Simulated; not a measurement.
Entries from a set of simulations; values are calculated unless marked as measured.

### H-type WSSe bilayer (3R stacking) in a perpendicular field

The cell holds 6 atoms: 2 Se, 2 W and 2 S. Its edges and angles: a = 3.219 Å, b = 3.219 Å, c = 27.480 Å, α = 90.0°, β = 90.0°, γ = 120.0°. Regions: layer 1: 2H-WSSe, 3 atoms (1 Se, 1 W and 1 S); layer 2: 2H-WSSe, 3 atoms (1 Se, 1 W and 1 S). Vacuum lies along c.

```xyz
6
Lattice="3.2189 0.0000 0.0000 -1.6094 2.7876 0.0000 0.0000 0.0000 27.4804" Properties=species:S:1:pos:R:3
Se    0.0000    1.8584    9.0000
W     0.0000    0.0000   10.7187
S     0.0000    1.8584   12.2581
Se    1.6094    0.9292   15.2212
W     0.0000    1.8584   16.9381
S     1.6094    0.9292   18.4804
```

```
method                                     : plane-wave DFT, PBE-D4, built-in PAW (and 9 further levels or steps)
program                                    : unnamed code
settings of one run                        : cutoff 420 eV, 18×18×1 k-mesh, smearing width 0.02585 eV, 2 layers, stack H-type WSSe bilayer (3R stacking)
cost                                       : 17 runs, 6.6 min in all on 4 threads of Arm Neoverse V1, shared host (the runs of this entry)
notes                                      : The program’s warnings: xc potential rough in thin density. Across the functionals the thickness runs from 10.59 to 10.80 Å; those runs use a coarser k-mesh, so they are to be compared with each other. Semilocal functionals give gaps that are too small, and excitons are not included. Spin-orbit coupling is left out, which matters for the bands of elements this heavy.
gap without field                          : 1.07 eV
ionisation energy, upper face              : 5.63 eV
electron affinity, upper face              : 4.56 eV
step between the vacuum levels             : 1.31 eV
equivalent conductor thickness, atoms held : 10.8 Å
equivalent conductor thickness, LDA        : 10.8 Å
equivalent conductor thickness, PBE        : 10.8 Å
equivalent conductor thickness, r2SCAN     : 10.6 Å
equivalent conductor thickness, HSE06      : 10.6 Å
```

The induced dipole equals that of a perfect conductor 10.76 Å thick, while the outer atoms lie 9.48 Å apart; an out-of-plane ε follows only once a thickness t is chosen, by 1 − 1/ε = 10.76 Å / t. The two faces differ: the vacuum level above lies 1.31 eV higher than the one below.

[Logs are printed without paths, hosts, clocks, repeated set-up lines and the standing remarks that a program may print on its own settings, such as how far it seeks lower states.]

[Hosts, paths, dates, database ids (printed as entryN), source tags and the programs' standing remarks are cut or masked in the printed files.]

[Maps of the electrostatic potential energy from the program leave out the sawtooth potential of an applied field or a dipole correction, so their vacuum need not be flat; planar profiles and work functions include it.]
